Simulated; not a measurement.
# The 3-layer 1T-HfS2 (AA) under a gate, part 2 of 4

How does the 3-layer 1T-HfS2 (AA) take up charge from its gate?

Plane-wave DFT, PBE-D3(BJ), built-in PAW.

So far. Step 2 (Relaxing the slab): The lattice constant a goes from 3.640 to 3.610 Å.

### Step 3. Gated layer, added electrons 0, start network

The slab is cut off from its images along the normal. A charged sheet stands for each gate, the layer takes the opposite charge, and a barrier ahead of the sheet keeps electrons from leaking to it. The uncharged case sets the zero; a dense mesh is needed because few carriers fill a small part of the zone.

The cell differs from the one that the last finished run ended in (c 62.236 → 60.074 Å).

File input.yaml:

```yaml
crystal:
  lattice:
    - [3.6098041644, 0.0, 0.0]
    - [-1.8049020822, 3.126182109, 0.0]
    - [0.0, 0.0, 60.0735396022]
  atoms:
    - { symbol: S, position: [0.6666666667, 0.3333333333, 0.3795348193] }
    - { symbol: Hf, position: [0.0, 0.0, 0.4038185843] }
    - { symbol: S, position: [0.3333333333, 0.6666666667, 0.4280478346] }
    - { symbol: S, position: [0.6666666667, 0.3333333333, 0.4757808798] }
    - { symbol: Hf, position: [0.0, 0.0, 0.5] }
    - { symbol: S, position: [0.3333333333, 0.6666666667, 0.5242191202] }
    - { symbol: S, position: [0.6666666667, 0.3333333333, 0.5719521654] }
    - { symbol: Hf, position: [0.0, 0.0, 0.5961814157] }
    - { symbol: S, position: [0.3333333333, 0.6666666667, 0.6204651807] }
  periodic: [true, true, false]
  symmetry: { detect: true }
kpoints:
  mp_grid: { grid: [48, 48, 1] }
  band_path:
    path: [[0, 0, 0], [0.5, 0, 0], [0.33333333, 0.33333333, 0], [0, 0, 0]]
    npoints: 16
hamiltonian:
  xc: pbe
  dispersion: d3bj
scf:
  occupations: { method: fermi_dirac, width: 0.02585 }
  convergence: { dr2_threshold: 1.0e-10 }
output:
  forces: true
  eigenvalues: true
  dos: { projected: true, e_range: [-3, 3], de: 0.01 }
  write_potential: true
  write_density: true
  volumetric_format: npy
  elf: true
external_charges:
  - { charge: 0, barrier: 10, axis: 3, height: 40.774, sigma: 0.25 }
```

Command:

```sh
dft run input.yaml --threads 4 --pin off --max-ram 16384MiB --backend cpu --events-out ev --progress --plain --runs-dir out
```

Numbers of over 12 decimals in the logs are rounded to 6 here.

Log:

```text
[...]
Crystal: 9 atoms, lattice volume = 677.924 Å³
Basis set: ecut = 420 eV, 13089 PW (Γ), exchange–correlation on 50×50×810 points (8 copies of the dense FFT grid, shifted against one another)
Bands: 69, of which v1, the nominal top of the filled ones, is band 57 counted from 1 (56 counted from 0)
Symmetry: 6 space group operations
k-points: 217 of 2304 (time reversal used)
[...]
SCF iter   1: F=—  HF=-52593.191803 eV  |F-HF|=—  |Δ(HF+E_count)|=         —  Δρ=8.25e-4  dr2=8.14e-3  ethr=1.77e-3  ⟨swp⟩=13.5  Hψ=99101  notcnv=0  defer=168
[...]
SCF iter  13: F=-52593.194009 eV  HF=-52593.194009 eV  |F-HF|=1.24e-10  |Δ(HF+E_count)|=  5.82e-11  Δρ=6.29e-8  dr2=5.21e-11  ethr=1.00e-12  ⟨swp⟩=24.5  Hψ=144603  notcnv=0
SCF 1 converged in 13 iterations: F = -52593.194009 eV  dr2 = 5.21e-11
[...]
NSCF: frozen V_eff on 49 k-points
[...]
SCF converged after 13 iterations
Free energy (F): -52593.194009 eV
[...]
Internal energy: -52593.194009 eV  (E = F + TS)
E sigma→0 (E₀):  -52593.194009 eV
Fermi energy:    -5.762493 eV
[...]
--- Forces (eV/Å), atoms and charges each counted from 1 ---
  atom   1  S      0.00000000    -0.00000000    -0.00002161
  atom   2  Hf    -0.00000000     0.00000000     0.00004725
  atom   3  S     -0.00000000     0.00000000    -0.00071141
  atom   4  S      0.00000000    -0.00000000     0.00091238
  atom   5  Hf     0.00000000    -0.00000000     0.00000414
  atom   6  S     -0.00000000     0.00000000    -0.00093040
  atom   7  S      0.00000000    -0.00000000     0.00057102
  atom   8  Hf     0.00000000    -0.00000000    -0.00048102
  atom   9  S     -0.00000000     0.00000000    -0.00321144
  external charge   1     0.00000000     0.00000000     0.00381937
  max |Σ_I F_I| component, the external charges' with the atoms': 1.73e-6 eV/Å
--- Band table (eV; the first three rows and the last of 217) ---
  k-point 0: bands = [... 53 lower, -6.3472, -6.3472, -6.3000, -6.3000, -4.3038, -4.3038, -4.2747, -4.2747, ... 8 higher]
  k-point 1: bands = [... 53 lower, -6.3756, -6.3618, -6.3371, -6.3137, -4.2983, -4.2863, -4.2686, -4.2567, ... 8 higher]
  k-point 2: bands = [... 53 lower, -6.4497, -6.4040, -6.4026, -6.3532, -4.2869, -4.2555, -4.2398, -4.2351, ... 8 higher]
  k-point 216: bands = [... 53 lower, -8.1788, -8.1186, -8.1184, -7.9651, -3.5890, -3.4987, -3.4336, -2.8902, ... 8 higher]
```

It took 11 min on 4 threads of Arm Neoverse V1, shared host; peak memory 5.9 GiB.

This step gave:

```
gap on the k-mesh                                                                   : 1.091 eV
gap along the path                                                                  : 1.091 eV
smallest direct gap along the path                                                  : 1.914 eV
gap, the smaller of path and mesh                                                   : 1.091 eV
potential beyond the upper barrier and gate, less the barrier, from the Fermi level : 5.754 eV
```

Running mean over a fixed 2.5 Å (it still follows the layers) of the planar mean; beyond a gate it holds the 10 eV model barrier. Electron's electrostatic potential energy less the Fermi level against z:

z (Å), electron's electrostatic potential energy less the Fermi level (eV) and a bar from the least value:
```
        5        5.8 #################
        6        5.8 #################
        7        5.8 #################
        8        5.8 #################
        9        5.8 #################
       10        5.8 #################
       11        5.8 #################
       12        5.8 #################
       13        5.8 #################
       14        5.8 #################
       15        5.8 #################
       16        5.8 #################
       17        5.8 #################
       18        5.8 #################
       19        5.8 #################
       20        5.7 #################
       21        4.8 ################
       22        0.6 ###########
       23       -4.8 ####
       24       -8.0 
       25       -7.3 #
       26       -2.1 #######
       27        1.2 ############
       28       -0.7 #########
       29       -6.1 ##
       30       -7.8 
       31       -6.4 ##
       32       -1.0 #########
       33        1.2 ############
       34       -1.7 ########
       35       -7.1 #
       36       -8.0 
       37       -5.3 ###
       38        0.3 ##########
       39        4.6 ################
       40        7.7 ####################
       41       11.6 #########################
       42       15.1 #############################
       43       15.8 ##############################
       44       15.8 ##############################
       45       15.8 ##############################
       46       15.8 ##############################
       47       15.8 ##############################
       48       15.8 ##############################
       49       15.8 ##############################
       50       15.8 ##############################
       51       15.8 ##############################
       52       15.8 ##############################
       53       15.8 ##############################
       54       15.8 ##############################
       55       15.8 ##############################
       56       15.8 ##############################
```

The density of states has structure finer than the step of the table below, so its rows give means over 0.1 eV, whole bins alone (the curve runs from -3 to 2.55 eV). Peaks (eV: height): -2.95: 26.4, -2.85: 21.1, -2.73: 16.9, -2.43: 10.1, -1.89: 11.8, -1.03: 8.64, 1.53: 8.30.

The density of states by energy, zero at the Fermi level of the run, which the smearing sets inside the gap; means over each step:

```
energy (eV)  density of states (states/eV a cell)
       -2.9                                  15.6
       -2.8                                  12.4
       -2.7                                  13.3
       -2.6                                  8.92
       -2.5                                  6.29
       -2.4                                  7.04
       -2.3                                  6.10
       -2.2                                  6.16
       -2.1                                  7.92
       -2.0                                  7.51
       -1.9                                  9.72
       -1.8                                  9.85
       -1.7                                  9.13
       -1.6                                  8.58
       -1.5                                  8.47
       -1.4                                  7.18
       -1.3                                  6.66
       -1.2                                  3.89
       -1.1                                  4.73
       -1.0                                  4.36
       -0.9                                  2.22
       -0.8                                  2.10
       -0.7                                  2.21
       -0.6                                  2.06
       -0.5                                0.0300
       -0.4                                     0
       -0.3                                     0
       -0.2                                     0
       -0.1                                     0
        0.0                                     0
        0.1                                     0
        0.2                                     0
        0.3                                     0
        0.4                                     0
        0.5                               0.00264
        0.6                                  1.14
        0.7                                  2.96
        0.8                                  3.22
        0.9                                  3.37
        1.0                                  3.53
        1.1                                  3.73
        1.2                                  3.97
        1.3                                  4.29
        1.4                                  4.78
        1.5                                  7.18
        1.6                                  6.18
        1.7                                  5.76
        1.8                                  4.75
        1.9                                  4.40
        2.0                                  4.44
        2.1                                  4.55
        2.2                                  4.06
        2.3                                  3.67
        2.4                                  3.94
        2.5                                  4.22
```

Projected DOS per atom over height of the atomic layer and energy from the Fermi level. Layers: S Hf S S Hf S S Hf S from below.

Values in states/eV, 22 rows by 9 columns, each cell a mean:
```
0.17 0.93 0.17 0.16 0.92 0.16 0.17 0.93 0.17
0.15 1.09 0.14 0.13 1.03 0.13 0.14 1.09 0.15
0.15 1.13 0.14 0.14 1.14 0.14 0.14 1.13 0.15
0.18 1.55 0.17 0.17 1.52 0.17 0.17 1.55 0.18
0.17 1.39 0.17 0.17 1.46 0.17 0.17 1.39 0.17
0.15 0.94 0.14 0.15 0.96 0.15 0.14 0.94 0.15
0.13 0.82 0.13 0.13 0.82 0.13 0.13 0.82 0.13
0.08 0.47 0.07 0.08 0.51 0.08 0.07 0.48 0.08
0.00 0.00 0.00 0.00 0.00 0.00 0.00 0.00 0.00
0.00 0.00 0.00 0.00 0.00 0.00 0.00 0.00 0.00
0.00 0.00 0.00 0.00 0.00 0.00 0.00 0.00 0.00
0.00 0.00 0.00 0.00 0.00 0.00 0.00 0.00 0.00
0.22 0.02 0.21 0.34 0.01 0.34 0.21 0.02 0.22
0.30 0.05 0.30 0.42 0.05 0.42 0.30 0.05 0.30
0.84 0.10 0.83 0.47 0.14 0.47 0.83 0.10 0.84
1.07 0.19 1.09 1.13 0.19 1.13 1.09 0.19 1.07
1.32 0.28 1.30 1.23 0.28 1.23 1.30 0.28 1.32
1.49 0.30 1.38 1.26 0.34 1.26 1.38 0.30 1.49
1.02 0.28 0.91 1.13 0.29 1.13 0.92 0.28 1.03
0.81 0.35 0.82 0.99 0.42 0.99 0.82 0.35 0.81
1.47 0.71 1.31 1.28 0.72 1.28 1.31 0.71 1.47
1.99 1.48 1.93 1.57 1.02 1.57 1.93 1.47 1.99
```
Columns: height of the atomic layer (Å) from 22.8 to 37.3 (not evenly spaced); rows upwards: energy from the Fermi level (eV) from -2.98 to 2.52.

The electronic bands at the labelled points (eV, zero at the Fermi level of the run, which the smearing sets inside the gap):

```
  point  band 54  band 55  band 56  band 57  band 58  band 59  band 60  band 61
      Γ    -0.58    -0.58    -0.54    -0.54     1.46     1.46     1.49     1.49
halfway    -1.41    -1.40    -1.16    -0.89     1.03     1.05     1.08     2.74
      M    -1.77    -1.63    -1.54    -1.48     0.55     0.63     0.66     3.61
halfway    -2.37    -2.15    -1.96    -1.77     1.37     1.49     1.59     3.33
      K    -2.42    -2.36    -2.36    -2.20     2.17     2.26     2.33     2.87
halfway    -2.16    -1.30    -1.19    -1.12     1.70     1.79     1.88     1.97
      Γ    -0.58    -0.58    -0.54    -0.54     1.46     1.46     1.49     1.49
```

Valence density in the ca plane at fractional y = 0.000, with atoms of Hf within 0.2 Å of it. It is the smooth field of the valence electrons, not physical close to the nuclei.

Ten steps, logarithmic in the rise over the least value, from '0' (0 e/Å³) to '9' (30 e/Å³), each cell a mean:
```
00000000000000000000014798620000000001479862
00000000000000000000012465310000000001246531
00000000000000000000111121111100000011112111
00000000000000000001111101111110000111110111
00000000000000000001111101111110000111110111
00000000000000000001111111111100000111111111
00000000000000000000111233211000000011123321
00000000000000000000013677510000000001367741
00000000000000000000014899620000000001489962
```
Columns run along c (16.0 Å, from fractional 0.26 to 0.52 of the cell), rows up along a (3.6 Å). Atoms in or near the plane, at fractional coordinates: Hf at (0.40, 0.00), Hf at (0.50, 0.00).

ELF in the ca plane at fractional y = 0.000, with atoms of Hf within 0.2 Å of it. It is the smooth field of the valence electrons, not physical close to the nuclei.

Values, 5 rows by 16 columns, each cell a mean:
```
0.00 0.00 0.00 0.00 0.00 0.00 0.06 0.15 0.58 0.60 0.15 0.05 0.08 0.17 0.70 0.46
0.00 0.00 0.00 0.00 0.00 0.05 0.39 0.65 0.28 0.28 0.65 0.23 0.35 0.61 0.23 0.36
0.00 0.00 0.00 0.00 0.00 0.10 0.56 0.78 0.44 0.43 0.77 0.32 0.46 0.76 0.33 0.55
0.00 0.00 0.00 0.00 0.00 0.03 0.28 0.53 0.29 0.29 0.52 0.18 0.27 0.48 0.29 0.31
0.00 0.00 0.00 0.00 0.00 0.00 0.03 0.09 0.66 0.67 0.09 0.03 0.04 0.13 0.77 0.52
```
Columns run along c (16.0 Å, from fractional 0.26 to 0.52 of the cell), rows up along a (3.6 Å). Atoms in or near the plane, at fractional coordinates: Hf at (0.40, 0.00), Hf at (0.50, 0.00).

Electrostatic potential energy in the ca plane at fractional y = 0.000, with atoms of Hf within 0.2 Å of it. With pseudopotentials it is smooth inside the atoms' cores, unlike the true potential.

Values in eV, 5 rows by 16 columns, each cell a mean:
```
  0   0   0   0   0   0  -1  -6 -35 -36  -6  -1  -1 -10 -40 -30
  0   0   0   0   0   0  -1  -5 -11 -12  -5  -1  -2  -6 -13 -10
  0   0   0   0   0   0  -2  -7  -5  -6  -7  -2  -3  -7  -5  -6
  0   0   0   0   0   0  -1  -5 -17 -17  -5  -1  -2  -6 -20 -14
  0   0   0   0   0   0  -1  -7 -39 -39  -7  -1  -1 -11 -43 -33
```
Columns run along c (16.0 Å, from fractional 0.26 to 0.52 of the cell; values clipped at the 3rd and 97th percentile), rows up along a (3.6 Å). Atoms in or near the plane, at fractional coordinates: Hf at (0.40, 0.00), Hf at (0.50, 0.00).

The gap, the smaller of path and mesh, is 1.091 eV.

### Step 4. Gated layer, added electrons 1×10¹³ per cm², start atoms

Changes to input.yaml since step 3:

```diff
@@ -17,7 +17,5 @@
   symmetry: { detect: true }
+total_charge: -0.011285
 kpoints:
   mp_grid: { grid: [48, 48, 1] }
-  band_path:
-    path: [[0, 0, 0], [0.5, 0, 0], [0.33333333, 0.33333333, 0], [0, 0, 0]]
-    npoints: 16
 hamiltonian:
@@ -31,3 +29,2 @@
   eigenvalues: true
-  dos: { projected: true, e_range: [-3, 3], de: 0.01 }
   write_potential: true
@@ -35,4 +32,4 @@
   volumetric_format: npy
-  elf: true
 external_charges:
   - { charge: 0, barrier: 10, axis: 3, height: 40.774, sigma: 0.25 }
+  - { charge: 0.011285, axis: 3, height: 42.274, sigma: 0.5 }
```

Log:

```text
[...]
Crystal: 9 atoms, lattice volume = 677.924 Å³
Basis set: ecut = 420 eV, 13089 PW (Γ), exchange–correlation on 50×50×810 points (8 copies of the dense FFT grid, shifted against one another)
Bands: 69, of which v1, the nominal top of the filled ones, is band 57 counted from 1 (56 counted from 0)
Symmetry: 6 space group operations
k-points: 217 of 2304 (time reversal used)
[...]
SCF iter   1: F=—  HF=-52595.846778 eV  |F-HF|=—  |Δ(HF+E_count)|=         —  Δρ=2.89e-2  dr2=8.90e0  ethr=3.10e-3  ⟨swp⟩=13.2  Hψ=97147  notcnv=0  defer=25
[...]
SCF iter  17: F=-52593.249059 eV  HF=-52593.249059 eV  |F-HF|=1.70e-9  |Δ(HF+E_count)|=  3.57e-10  Δρ=7.35e-8  dr2=3.04e-11  ethr=1.00e-12  ⟨swp⟩=25.8  Hψ=145428  notcnv=0
SCF 1 converged in 17 iterations: F = -52593.249059 eV  dr2 = 3.04e-11
[...]
SCF converged after 17 iterations
Free energy (F): -52593.249059 eV
[...]
Internal energy: -52593.248151 eV  (E = F + TS)
E sigma→0 (E₀):  -52593.248605 eV
Entropy (-TS):   -0.000907 eV (-0.101 meV/atom)
Fermi energy:    -4.862024 eV
[...]
--- Forces (eV/Å), atoms and charges each counted from 1 ---
  atom   1  S      0.00000000    -0.00000000     0.00028322
  atom   2  Hf    -0.00000000     0.00000000    -0.00223087
  atom   3  S     -0.00000000     0.00000000     0.00131603
  atom   4  S      0.00000000    -0.00000000     0.00435666
  atom   5  Hf     0.00000000    -0.00000000    -0.01303286
  atom   6  S     -0.00000000     0.00000000     0.00881131
  atom   7  S      0.00000000    -0.00000000     0.01508737
  atom   8  Hf     0.00000000    -0.00000000    -0.04847626
  atom   9  S     -0.00000000     0.00000000     0.03062716
  external charge   1     0.00000000     0.00000000     0.00427896
  external charge   2     0.00000000     0.00000000    -0.00102082
  max |Σ_I F_I| component, the external charges' with the atoms': 1.20e-7 eV/Å
--- Band table (eV; the first three rows and the last of 217) ---
  k-point 0: bands = [... 53 lower, -5.9824, -5.9824, -5.9073, -5.9073, -3.9481, -3.9481, -3.8970, -3.8970, ... 8 higher]
  k-point 1: bands = [... 53 lower, -6.0113, -5.9969, -5.9436, -5.9212, -3.9423, -3.9303, -3.8910, -3.8792, ... 8 higher]
  k-point 2: bands = [... 53 lower, -6.0676, -6.0389, -6.0196, -5.9611, -3.9300, -3.8786, -3.8782, -3.8383, ... 8 higher]
  k-point 216: bands = [... 53 lower, -7.8119, -7.7397, -7.7267, -7.5811, -3.2161, -3.1282, -3.0422, -2.5184, ... 8 higher]
```

Run time: 12 min. Hardware: 4 threads; peak memory 5.8 GiB; 46 min of CPU time.

This step gave:

```
energy at zero smearing                                                             : -52593.2486 eV
potential beyond the upper barrier and gate, less the barrier, from the Fermi level : 4.444 eV
```

Against the uncharged case this takes +1.31 V.

### Step 5. Gated layer, added electrons 3×10¹³ per cm², start atoms

Changes to input.yaml since step 4:

```diff
@@ -17,3 +17,3 @@
   symmetry: { detect: true }
-total_charge: -0.011285
+total_charge: -0.033855
 kpoints:
@@ -34,2 +34,2 @@
   - { charge: 0, barrier: 10, axis: 3, height: 40.774, sigma: 0.25 }
-  - { charge: 0.011285, axis: 3, height: 42.274, sigma: 0.5 }
+  - { charge: 0.033855, axis: 3, height: 42.274, sigma: 0.5 }
```

Log:

```text
[...]
Crystal: 9 atoms, lattice volume = 677.924 Å³
Basis set: ecut = 420 eV, 13089 PW (Γ), exchange–correlation on 50×50×810 points (8 copies of the dense FFT grid, shifted against one another)
Bands: 69, of which v1, the nominal top of the filled ones, is band 57 counted from 1 (56 counted from 0)
Symmetry: 6 space group operations
k-points: 217 of 2304 (time reversal used)
[...]
--- Band table (eV; the first three rows and the last of 217) ---
  k-point 0: bands = [... 53 lower, -5.2427, -5.2427, -5.1540, -5.1540, -3.2305, -3.2305, -3.1453, -3.1453, ... 8 higher]
  k-point 1: bands = [... 53 lower, -5.2734, -5.2574, -5.1901, -5.1679, -3.2247, -3.2127, -3.1394, -3.1275, ... 8 higher]
  k-point 2: bands = [... 53 lower, -5.3243, -5.2996, -5.2737, -5.2080, -3.2126, -3.1611, -3.1269, -3.0827, ... 8 higher]
  k-point 216: bands = [... 53 lower, -7.0818, -6.9944, -6.9755, -6.8347, -2.4880, -2.3859, -2.2895, -1.7886, ... 8 higher]
[key lines of the parts left out:]
SCF converged after 17 iterations
Free energy (F): -52593.334465 eV
Fermi energy:    -4.104467 eV
```

Wall time 12 min (4 threads); peak memory 5.8 GiB.

Against the uncharged case this takes +2.82 V.

### Step 6. Gated layer, added electrons 6×10¹³ per cm², start atoms

Changes to input.yaml since step 5:

```diff
@@ -17,3 +17,3 @@
   symmetry: { detect: true }
-total_charge: -0.033855
+total_charge: -0.067709
 kpoints:
@@ -34,2 +34,2 @@
   - { charge: 0, barrier: 10, axis: 3, height: 40.774, sigma: 0.25 }
-  - { charge: 0.033855, axis: 3, height: 42.274, sigma: 0.5 }
+  - { charge: 0.067709, axis: 3, height: 42.274, sigma: 0.5 }
```

Log:

```text
[...]
Crystal: 9 atoms, lattice volume = 677.924 Å³
Basis set: ecut = 420 eV, 13089 PW (Γ), exchange–correlation on 50×50×810 points (8 copies of the dense FFT grid, shifted against one another)
Bands: 69, of which v1, the nominal top of the filled ones, is band 57 counted from 1 (56 counted from 0)
Symmetry: 6 space group operations
k-points: 217 of 2304 (time reversal used)
[...]
--- Band table (eV; the first three rows and the last of 217) ---
  k-point 0: bands = [... 53 lower, -4.1440, -4.1440, -4.0490, -4.0490, -2.1516, -2.1516, -2.0408, -2.0408, ... 8 higher]
  k-point 1: bands = [... 53 lower, -4.1762, -4.1588, -4.0852, -4.0630, -2.1460, -2.1339, -2.0350, -2.0231, ... 8 higher]
  k-point 2: bands = [... 53 lower, -4.2291, -4.2013, -4.1742, -4.1032, -2.1345, -2.0826, -2.0226, -1.9767, ... 8 higher]
  k-point 216: bands = [... 53 lower, -5.9965, -5.8941, -5.8717, -5.7347, -1.4063, -1.2864, -1.1849, -0.7075, ... 8 higher]
[key lines of the parts left out:]
SCF converged after 18 iterations
Free energy (F): -52593.403836 eV
Fermi energy:    -2.997535 eV
```

Wall time 13 min (4 threads); peak memory 5.8 GiB.

Against the uncharged case this takes +5.04 V.

(Part 2 of 4 ends here.)

[Logs are printed without paths, hosts, clocks, repeated set-up lines and the standing remarks that a program may print on its own settings, such as how far it seeks lower states.]

[Hosts, paths, dates, database ids (printed as entryN), source tags and the programs' standing remarks are cut or masked in the printed files.]

[Maps of the electrostatic potential energy from the program leave out the sawtooth potential of an applied field or a dipole correction, so their vacuum need not be flat; planar profiles and work functions include it.]
